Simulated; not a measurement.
# Stack of 1T-HgClBr under 1T-NiS2, shifted by two thirds of the diagonal in a perpendicular field

Aim: how the stack of 1T-HgClBr under 1T-NiS2, shifted by two thirds of the diagonal screens a field along its normal, and what the field does to its bands. A positive field points along +c.

Program: an electronic-structure code. Level of theory: plane-wave DFT, PBE-D3(BJ), built-in PAW. Results are calculated unless marked as measured.

## (1) Starting point

The cell holds 6 atoms: 1 Br, 1 Hg, 1 Cl, 2 S and 1 Ni. Its edges and angles: a = 3.334 Å, b = 3.334 Å, c = 46.814 Å, α = 90.0°, β = 90.0°, γ = 120.0°. Regions: layer 1: 1T-HgClBr, 3 atoms (1 Br, 1 Hg and 1 Cl); layer 2: 1T-NiS2, 3 atoms (2 S and 1 Ni). Vacuum lies along c.

## (2) Relaxation

The starting cell is a guess, so the in-plane lattice and the atoms are relaxed first, with the slab cut off from its images along the normal.

The input, input.yaml:

```yaml
crystal:
  lattice:
    - [3.334382, 0.0, 0.0]
    - [-1.667191, 2.8876595179, 0.0]
    - [0.0, 0.0, 46.8137931044]
  atoms:
    - { symbol: Br, position: [0.6666666667, 0.3333333333, 0.4154758397] }
    - { symbol: Hg, position: [0.0, 0.0, 0.4489065185] }
    - { symbol: Cl, position: [0.3333333333, 0.6666666667, 0.4758507886] }
    - { symbol: S, position: [0.3333333333, 0.6666666667, 0.541002527] }
    - { symbol: Ni, position: [0.6666666667, 0.3333333333, 0.5627633436] }
    - { symbol: S, position: [0.0, 0.0, 0.5845241603] }
  periodic: [true, true, false]
kpoints:
  mp_grid: { grid: [12, 12, 1] }
hamiltonian:
  xc: pbe
  dispersion: d3bj
scf:
  occupations: { method: fermi_dirac, width: 0.05 }
  convergence: { dr2_threshold: 1.0e-09 }
relax:
  f_tol: 0.004
  max_steps: 90
  cell: {}
output:
  write_potential: true
  write_density: true
  volumetric_format: npy
```

On the command line:

```sh
dft run input.yaml --threads 4 --pin off --max-ram 6144MiB --backend cpu --events-out ev --progress --plain --runs-dir out
```

Numbers of over 12 decimals in the logs are rounded to 6 here.

What it wrote:

```text
Warning: relax.cell: scf.convergence.dr2_threshold = 1e-9 eV is looser than the 1.86971814315e-10 eV advised for a relaxation that steers and ends on the stress (1e-10 eV for each atom of the cell: 6, times the square of relax.cell.stress_2d_tol = 0.05 N/m over 17.9 Å (the atoms' height at the walk's start and 5 Å past either face), 2.791e-2 GPa, over a crystal's default 0.05). What an SCF threshold leaves in a stress goes as its square root, and in the free energy as the threshold itself, and one threshold admits the most on a small cell: [figures from the program's tests cut] Set scf.convergence.dr2_threshold to 1.86971814315e-10 eV or tighter. [rest of the remark cut]
Engine: dft, x86_64-unknown-linux-gnu
Pseudopotentials: kind: paw
Pseudopotential: Br, paw, valence charge 7, recommended cutoff 420 eV (normal), Br.paw
Pseudopotential: Hg, paw, valence charge 20, recommended cutoff 420 eV (normal), Hg.paw
Pseudopotential: Cl, paw, valence charge 7, recommended cutoff 420 eV (normal), Cl.paw
Pseudopotential: S, paw, valence charge 6, recommended cutoff 420 eV (normal), S.paw
Pseudopotential: Ni, paw, valence charge 18, recommended cutoff 420 eV (normal), Ni.paw
Functional definition: PBE
  parameter kappa = 0.804
  parameter beta = 0.066725
  exchange = pbe_x(kappa = kappa, mu = beta*pi^2/3)
  correlation = pbe_c(beta = beta)
Crystal: 6 atoms, lattice volume = 450.749 Å³
Basis set: ecut = 420 eV, 8929 PW (Γ), exchange–correlation on 48×48×640 points (8 copies of the dense FFT grid, shifted against one another)
Bands: 39, of which v1, the nominal top of the filled ones, is band 32 counted from 1 (31 counted from 0)
Symmetry: 6 space group operations
Space group: P3m1 (ITA 156), of the structure as read, at distance tolerance 7.7e-5 Å
k-points: 19 of 144 (time reversal used)
Non-local potential: Br, projectors of the file, l = 0: 2, l = 1: 2, l = 2: 2
Non-local potential: Hg, projectors of the file, l = 0: 3, l = 1: 2, l = 2: 2, l = 3: 1
Non-local potential: Cl, projectors of the file, l = 0: 2, l = 1: 2, l = 2: 2
Non-local potential: S, projectors of the file, l = 0: 2, l = 1: 2, l = 2: 2
Non-local potential: Ni, projectors of the file, l = 0: 3, l = 1: 2, l = 2: 3, l = 3: 1
PAW form: soft (Blöchl's): semilocal exchange-correlation on the pseudo side does not see the compensation charge
PAW one-centre angular grid: Br, 110 points (default); XC on 64 Gauss nodes
PAW one-centre angular grid: Hg, 590 points (default); XC on 64 Gauss nodes
PAW one-centre angular grid: Cl, 110 points (default); XC on 64 Gauss nodes
PAW one-centre angular grid: S, 110 points (default); XC on 64 Gauss nodes
PAW one-centre angular grid: Ni, 590 points (default); XC on 64 Gauss nodes
Initial density: superposition of atomic densities (neutral atoms: chi_scale 0, normalization atom), corrected by the library's trained network
Initial wavefunctions: pseudopotential atomic-orbital guess
Functional: x = pbe(κ = 0.804, μ = 0.219515), c = pbe(β = 0.066725)
SCF iter   1: F=—  HF=-25319.489629 eV  |F-HF|=—  |Δ(HF+E_count)|=         —  Δρ=2.84e-3  dr2=8.60e-2  ethr=1.77e-3  ⟨swp⟩=20.3  Hψ=6511  notcnv=0  defer=12
preconditioner: auto → Resta (q_TF=auto, 1.971 Å⁻¹)  ε∞=2.3  [insulator: Δε(μ)=0.500 eV  Ē_g=10.790 eV  σ=0.050 eV  W_gap=0.99  n_scr=28 (ndim 8)  ℏωp=12.1 eV  f_vac=0.752  D(μ)=0.04/eV (n_scr^D=0)  ε∞_Penn≈2.3  vacuum switching on, ρ_ref=8.4e-3 e/Å³]
SCF iter   2: F=—  HF=-25319.490253 eV  |F-HF|=—  |Δ(HF+E_count)|=   6.23e-4  Δρ=5.22e-3  dr2=1.24e-1  ethr=1.34e-4  ⟨swp⟩=5.2  Hψ=2212  notcnv=0  defer=22
preconditioner: auto → LDOS  [insulator: Δε(μ)=0.426 eV  Ē_g=10.864 eV  σ=0.050 eV  W_gap=0.97  n_scr=28 (ndim 8)  ℏωp=12.1 eV  f_vac=0.753  D(μ)=0.08/eV (n_scr^D=2)  ε∞_Penn≈2.2  β→1.0]
SCF iter   3: F=—  HF=-25319.493819 eV  |F-HF|=—  |Δ(HF+E_count)|=   3.57e-3  Δρ=4.45e-3  dr2=1.04e-1  ethr=1.34e-4  ⟨swp⟩=4.3  Hψ=1567  notcnv=0  defer=22
SCF iter   4: F=—  HF=-25319.483649 eV  |F-HF|=—  |Δ(HF+E_count)|=   1.02e-2  Δρ=2.00e-3  dr2=3.10e-2  ethr=1.34e-4  ⟨swp⟩=2.3  Hψ=1017  notcnv=0  defer=23
SCF iter   5: F=—  HF=-25319.479701 eV  |F-HF|=—  |Δ(HF+E_count)|=   3.95e-3  Δρ=7.34e-4  dr2=3.15e-3  ethr=4.84e-5  ⟨swp⟩=3.7  Hψ=1530  notcnv=0  defer=23
SCF iter   6: F=—  HF=-25319.479343 eV  |F-HF|=—  |Δ(HF+E_count)|=   3.58e-4  Δρ=4.09e-4  dr2=6.24e-4  ethr=4.92e-6  ⟨swp⟩=3.1  Hψ=1519  notcnv=0  defer=22
SCF iter   7: F=—  HF=-25319.479238 eV  |F-HF|=—  |Δ(HF+E_count)|=   1.05e-4  Δρ=1.60e-4  dr2=9.15e-5  ethr=9.75e-7  ⟨swp⟩=2.4  Hψ=1223  notcnv=0  defer=22
SCF iter   8: F=—  HF=-25319.479282 eV  |F-HF|=—  |Δ(HF+E_count)|=   4.40e-5  Δρ=1.79e-4  dr2=1.03e-4  ethr=1.43e-7  ⟨swp⟩=3.1  Hψ=1710  notcnv=0  defer=22
SCF iter   9: F=—  HF=-25319.479270 eV  |F-HF|=—  |Δ(HF+E_count)|=   1.18e-5  Δρ=1.78e-5  dr2=4.52e-6  ethr=1.43e-7  ⟨swp⟩=2.8  Hψ=1283  notcnv=0  defer=22
SCF iter  10: F=—  HF=-25319.479204 eV  |F-HF|=—  |Δ(HF+E_count)|=   6.65e-5  Δρ=5.88e-6  dr2=1.38e-7  ethr=7.07e-9  ⟨swp⟩=3.1  Hψ=1468  notcnv=0  defer=22
SCF iter  11: F=—  HF=-25319.479204 eV  |F-HF|=—  |Δ(HF+E_count)|=   5.67e-9  Δρ=1.34e-6  dr2=7.62e-9  ethr=2.16e-10  ⟨swp⟩=3.5  Hψ=1807  notcnv=0  defer=22
SCF iter  12: F=—  HF=-25319.479204 eV  |F-HF|=—  |Δ(HF+E_count)|=   5.20e-9  Δρ=6.54e-7  dr2=1.54e-9  ethr=1.19e-11  ⟨swp⟩=3.1  Hψ=1653  notcnv=0  defer=22
SCF iter  13: F=-25319.479204 eV  HF=-25319.479204 eV  |F-HF|=3.27e-9  |Δ(HF+E_count)|=   1.11e-8  Δρ=1.15e-7  dr2=7.16e-11  ethr=1.56e-12  ⟨swp⟩=12.0  Hψ=6247  notcnv=0
SCF 1 converged in 13 iterations: F = -25319.479204 eV  dr2 = 7.16e-11
  greatest PAW one-centre occupation: 1.000 electrons in one spin orbital (limit 2), on the Hg atom at site 1 (counted from 0), in its partial waves of l = 1
relax step   1: F+E_penalty+E_count = -25319.47920366 eV  Δ(F+E_penalty+E_count) = +0.000e0 eV  max|allowed force component| = 6.215e0 eV/Å  Δτ_max = 0.0000 Å  P = +40.390 N/m  Ω = 450.749 Å³  fix = [c, alpha, beta]  reactions: c +0.000 N/m  (13 SCF iters, accepted)
Crystal: 6 atoms, lattice volume = 462.843 Å³
Basis set: ecut = 420 eV, 9097 PW (Γ), exchange–correlation on 48×48×640 points (8 copies of the dense FFT grid, shifted against one another)
Initial density: handed on by an earlier stage of this run
Initial wavefunctions: those handed on with the density
iter 1 solved again at ethr=8.34e-5 eV; its pass at ethr=3.10e-3 eV (dr2=5.34e-2 eV) is discarded
SCF iter   1: F=—  HF=-25321.565763 eV  |F-HF|=—  |Δ(HF+E_count)|=         —  Δρ=3.30e-3  dr2=5.36e-2  ethr=8.34e-5  ⟨swp⟩=3.7  Hψ=6125  notcnv=0
[...]
relax step   8: F+E_penalty+E_count = -25322.85914410 eV  Δ(F+E_penalty+E_count) = -1.148e-5 eV  max|allowed force component| = 2.080e-2 eV/Å  Δτ_max = 0.0109 Å  P = +0.039 N/m  Ω = 506.932 Å³  energy of the carried Pulay correction = -2.914e-3 eV  fix = [c, alpha, beta]  reactions: c +0.000 N/m  (10 SCF iters, accepted)
[...]
relax step   9: F+E_penalty+E_count = -25322.85918640 eV  Δ(F+E_penalty+E_count) = -4.231e-5 eV  max|allowed force component| = 6.799e-4 eV/Å  Δτ_max = 0.0021 Å  P = +0.002 N/m  Ω = 507.036 Å³  energy of the carried Pulay correction = -2.919e-3 eV  fix = [c, alpha, beta]  reactions: c +0.000 N/m  (7 SCF iters, accepted)
Initial wavefunctions: pseudopotential atomic-orbital guess (no wavefunctions were taken with the density)
iter 1 solved again at ethr=1.34e-6 eV; its pass at ethr=3.10e-3 eV (dr2=8.56e-4 eV) is discarded
SCF iter   1: F=—  HF=-25322.843963 eV  |F-HF|=—  |Δ(HF+E_count)|=         —  Δρ=4.66e-4  dr2=3.12e-5  ethr=1.34e-6  ⟨swp⟩=5.2  Hψ=9122  notcnv=0
preconditioner: auto → LDOS  [insulator: Δε(μ)=0.401 eV  Ē_g=9.446 eV  σ=0.050 eV  W_gap=0.96  n_scr=28 (ndim 8)  ℏωp=11.4 eV  f_vac=0.728  D(μ)=0.10/eV (n_scr^D=2)  ε∞_Penn≈2.5  β→1.0]
SCF iter   2: F=—  HF=-25322.862216 eV  |F-HF|=—  |Δ(HF+E_count)|=   1.83e-2  Δρ=4.38e-4  dr2=7.53e-4  ethr=4.87e-8  ⟨swp⟩=3.9  Hψ=2257  notcnv=0  defer=2
SCF iter   3: F=—  HF=-25322.862152 eV  |F-HF|=—  |Δ(HF+E_count)|=   6.37e-5  Δρ=2.63e-4  dr2=2.67e-4  ethr=4.87e-8  ⟨swp⟩=3.1  Hψ=1493  notcnv=0  defer=3
SCF iter   4: F=—  HF=-25322.862133 eV  |F-HF|=—  |Δ(HF+E_count)|=   1.90e-5  Δρ=1.01e-4  dr2=4.44e-5  ethr=4.87e-8  ⟨swp⟩=3.3  Hψ=1443  notcnv=0  defer=3
SCF iter   5: F=—  HF=-25322.862134 eV  |F-HF|=—  |Δ(HF+E_count)|=   1.47e-6  Δρ=2.47e-5  dr2=3.08e-6  ethr=4.87e-8  ⟨swp⟩=1.9  Hψ=962  notcnv=0  defer=3
SCF iter   6: F=—  HF=-25322.862253 eV  |F-HF|=—  |Δ(HF+E_count)|=   1.18e-4  Δρ=3.01e-6  dr2=1.04e-7  ethr=4.82e-9  ⟨swp⟩=2.7  Hψ=1356  notcnv=0  defer=3
SCF iter   7: F=—  HF=-25322.862253 eV  |F-HF|=—  |Δ(HF+E_count)|=   2.19e-7  Δρ=1.17e-6  dr2=6.50e-9  ethr=1.62e-10  ⟨swp⟩=3.2  Hψ=1524  notcnv=0  defer=3
SCF iter   8: F=—  HF=-25322.862253 eV  |F-HF|=—  |Δ(HF+E_count)|=   3.53e-7  Δρ=7.82e-7  dr2=4.35e-9  ethr=1.02e-11  ⟨swp⟩=3.5  Hψ=1779  notcnv=0  defer=3
iter 9 met the thresholds in force, and the SCF goes on: an eigenvalue changes by 3.20 meV, over its tolerance of 1.18 meV (output.eigenvalues, Limitations)
SCF iter   9: F=-25322.862253 eV  HF=-25322.862253 eV  |F-HF|=3.47e-8  |Δ(HF+E_count)|=   3.31e-7  Δρ=2.54e-7  dr2=3.62e-10  ethr=1.56e-12  ⟨swp⟩=17.3  Hψ=6804  notcnv=0
iter 10 met the thresholds in force, and the SCF goes on: an eigenvalue changes by 2.28 meV, over its tolerance of 1.04 meV (output.eigenvalues, Limitations)
SCF iter  10: F=-25322.862253 eV  HF=-25322.862253 eV  |F-HF|=4.62e-9  |Δ(HF+E_count)|=   3.06e-8  Δρ=7.85e-8  dr2=2.62e-11  ethr=1.00e-12  ⟨swp⟩=9.1  Hψ=5265  notcnv=0
Mixer restart at iter 10: flushing history
SCF iter  11: F=-25322.862253 eV  HF=-25322.862253 eV  |F-HF|=2.11e-9  |Δ(HF+E_count)|=   4.91e-9  Δρ=5.95e-7  dr2=1.97e-9  ethr=1.00e-12  ⟨swp⟩=2.0  Hψ=949  notcnv=0  κ⁻¹=1.0e0(r=1)
SCF iter  12: F=-25322.862253 eV  HF=-25322.862253 eV  |F-HF|=2.58e-10  |Δ(HF+E_count)|=  1.67e-10  Δρ=4.73e-8  dr2=4.57e-11  ethr=1.00e-12  ⟨swp⟩=8.7  Hψ=5007  notcnv=0
SCF 10 converged in 12 iterations: F = -25322.862253 eV  dr2 = 4.57e-11
relax step  10: F+E_penalty+E_count = -25322.86225324 eV  Δ(F+E_penalty+E_count) = -3.067e-3 eV  max|allowed force component| = 1.463e-3 eV/Å  Δτ_max = 0.0000 Å  P = +0.049 N/m  Ω = 507.036 Å³  fix = [c, alpha, beta]  reactions: c +0.000 N/m  stress off target by 4.92e-2 N/m on what of the cell is left free  SCF on the basis re-selected at this cell (its energy is not comparable with the rows above)  (12 SCF iters)
basis re-selected at this cell: Δ(F+E_penalty+E_count) = -3.067e-3 eV, ΔP = +0.047 N/m vs the last step (what re-selecting the basis moved, of the pressure what is left beyond the Pulay correction that the steps carried, after the strain that the cell walked since its last selection, with what the two solves' SCF thresholds leave and, on support functions, any second-order correction that the steps lacked; it is no m [...]
WARN: The output density's exchange-correlation potential varies sharply where the density is thin. Do not read a vacuum level from v_tot or v_xc, or from such a field of the output density. On a cell that repeats whose density bears no net charge and no dipole along the vacuum's axis use v_es (v_loc + v_h of the components); under efield.dipole_correction with no amplitude use v_es + v_field, which holds any externa [...]
SCF converged after 12 iterations
an eigenvalue changed by more than its tolerance at an iteration that met the thresholds in force, so the SCF went on 2 times, its first undamped step at iteration 10: the last check found none over its tolerance
Free energy (F): -25322.862253 eV
Harris-Foulkes:  -25322.862253 eV  (|F-HF|=2.58e-10)
Internal energy: -25322.860924 eV  (E = F + TS)
E sigma→0 (E₀):  -25322.861589 eV
Entropy (-TS):   -0.001329 eV (-0.221 meV/atom)
Fermi energy:    -5.387500 eV
--- Per-component energies (eV) ---
  E_band       = -1828.684463
  E_kinetic    = 1388.698216
  E_local      = -281481.979565  (includes V_loc(G=0)·N_el)
  E_nonlocal   = 863.453989
  E_hartree    = 139573.775176
  E_xc         = -867.739900
  E_vxc        = -767.828316  (∫ρ·V_xc dr)
  E_paw        = -15677.821160  (= ΣΔE_a)
  E_vpaw       = -978.579640  (= ΣTr[D̂ρ^β])
  E_aug_tail   = 0.001537  (compensation charges beyond the density's cutoff)
  E_ewald      = 130880.256928
  E_disp       = -1.506145  (pairwise vdW)
  E_smearing   = -0.001329  (= −TS)
  E_closure    = -0.000000  (closes the sum)
  Σ components = -25322.862253   (vs F -25322.862253, Δ=0.00e0)
--- Forces (eV/Å), atoms counted from 1 ---
  atom   1  Br     0.00000000     0.00000000     0.00014243
  atom   2  Hg     0.00000000     0.00000000     0.00006739
  atom   3  Cl     0.00000000    -0.00000000    -0.00014396
  atom   4  S      0.00000000     0.00000000     0.00146229
  atom   5  Ni     0.00000000    -0.00000000    -0.00006630
  atom   6  S      0.00000000     0.00000000    -0.00146289
  max |Σ_I F_I| component: 1.04e-6 eV/Å
--- 2D stress c σ (N/m, compression-positive) ---
        0.049158      -0.000000      -0.000000
       -0.000000       0.049158      -0.000000
       -0.000000      -0.000000       0.000000
  P = ½ c Tr σ = 0.0492 N/m
--- Band table (eV; the first three rows and the last of 19) ---
  k-point 0: bands = [... 28 lower, -6.3524, -6.1703, -6.1077, -6.1077, -4.5609, -4.2493, -4.2493, -0.8826, ... 3 higher]
  k-point 1: bands = [... 28 lower, -6.4088, -6.2578, -6.1900, -6.0277, -4.4902, -4.3525, -4.2603, -0.6356, ... 3 higher]
  k-point 2: bands = [... 28 lower, -6.5474, -6.4729, -6.4355, -5.7214, -5.0119, -4.2618, -4.0539, -0.2617, ... 3 higher]
  k-point 18: bands = [... 28 lower, -7.6563, -7.4651, -7.0467, -6.9955, -4.7481, -4.7229, -4.1374, -0.6418, ... 3 higher]
  the weakly bound empty levels are not read free of the cell's end (no_gap_told)
--- Relaxed structure (9 steps of the walk, 9 accepted, 1 SCFs on fresh bases) ---
  F+E_penalty+E_count = -25322.86225324 eV   max|allowed force component| = 1.463e-3 eV/Å   (the final SCF, on the basis selected at the relaxed cell)
  cell:  # Å, volume = 507.0362 Å³
    - [3.536448, 0, 0]
    - [-1.768224, 3.062654, 0]
    - [0, 0, 46.8137931044]
  atoms:
    - { symbol: Br, position: [0.666667, 0.333333, 0.398831] }
    - { symbol: Hg, position: [-1.51083795448361e-17, 0, 0.439214] }
    - { symbol: Cl, position: [0.333333, 0.666667, 0.476047] }
    - { symbol: S, position: [0.333333, 0.666667, 0.548422] }
    - { symbol: Ni, position: [0.666667, 0.333333, 0.571429] }
    - { symbol: S, position: [1.5675619102093465e-17, 0, 0.594581] }
```

It took 61 s on 4 threads of Intel Xeon 6975P-C (Granite Rapids), shared host; peak memory 1.1 GiB.

This run has no spin polarisation, although Ni can carry a moment.

Step by step:

| step | energy less that of the first step (eV) | largest force component (eV/Å) | volume (Å³) |
| --- | --- | --- | --- |
| 1 | 0.0000 | 6.2147 | 450.75 |
| 2 | -2.0745 | 2.8787 | 462.84 |
| 3 | -2.9993 | 1.0652 | 481.00 |
| 4 | -3.3237 | 0.2759 | 497.58 |
| 5 | -3.3772 | 0.1679 | 506.58 |
| 6 | -3.3792 | 0.0757 | 506.86 |
| 7 | -3.3799 | 0.0204 | 506.90 |
| 8 | -3.3799 | 0.0208 | 506.93 |
| 9 | -3.3800 | 0.0007 | 507.04 |
| 10* | -3.3830 | 0.0015 | 507.04 |

Relaxation steps marked * repeat the geometry before them on a plane-wave basis chosen anew for their cell, so energy and pressure can jump there.

Forces are held to the 6 operations that the run works with; a distortion that breaks them can't arise in this run.

| cell as run | before | after | change |
| --- | --- | --- | --- |
| a (Å) | 3.334 | 3.536 | +6.1 % |
| b (Å) | 3.334 | 3.536 | +6.1 % |

The atoms that moved most (Å, along periodic axes as changes of fractional coordinates times the final cell, across vacuum about the mean position):

| atom | dx | dy | dz | length |
| --- | --- | --- | --- | --- |
| Br1 | 0.000 | 0.000 | -0.779 | 0.779 |
| S6 | 0.000 | 0.000 | 0.471 | 0.471 |
| Hg2 | 0.000 | 0.000 | -0.454 | 0.454 |
| Ni5 | 0.000 | 0.000 | 0.406 | 0.406 |
| S4 | 0.000 | 0.000 | 0.347 | 0.347 |
| Cl3 | 0.000 | 0.000 | 0.009 | 0.009 |

Final coordinates:

```xyz
6
Lattice="3.5364 0.0000 0.0000 -1.7682 3.0627 0.0000 0.0000 0.0000 46.8138" Properties=species:S:1:pos:R:3
Br    1.7682    1.0209   18.6708
Hg    0.0000    0.0000   20.5613
Cl    0.0000    2.0418   22.2856
S     0.0000    2.0418   25.6737
Ni    1.7682    1.0209   26.7507
S     0.0000    0.0000   27.8346
```

This step gave:

| Quantity | Value |
| --- | --- |
| energy at zero smearing | -25322.8616 eV |

The lattice constant a goes from 3.334 to 3.536 Å.

(Part 1 of 3 ends here.)

[Logs are printed without paths, hosts, clocks, repeated set-up lines and the standing remarks that a program may print on its own settings, such as how far it seeks lower states.]

[Hosts, paths, dates, database ids (printed as entryN), source tags and the programs' standing remarks are cut or masked in the printed files.]

[Maps of the electrostatic potential energy from the program leave out the sawtooth potential of an applied field or a dipole correction, so their vacuum need not be flat; planar profiles and work functions include it.]
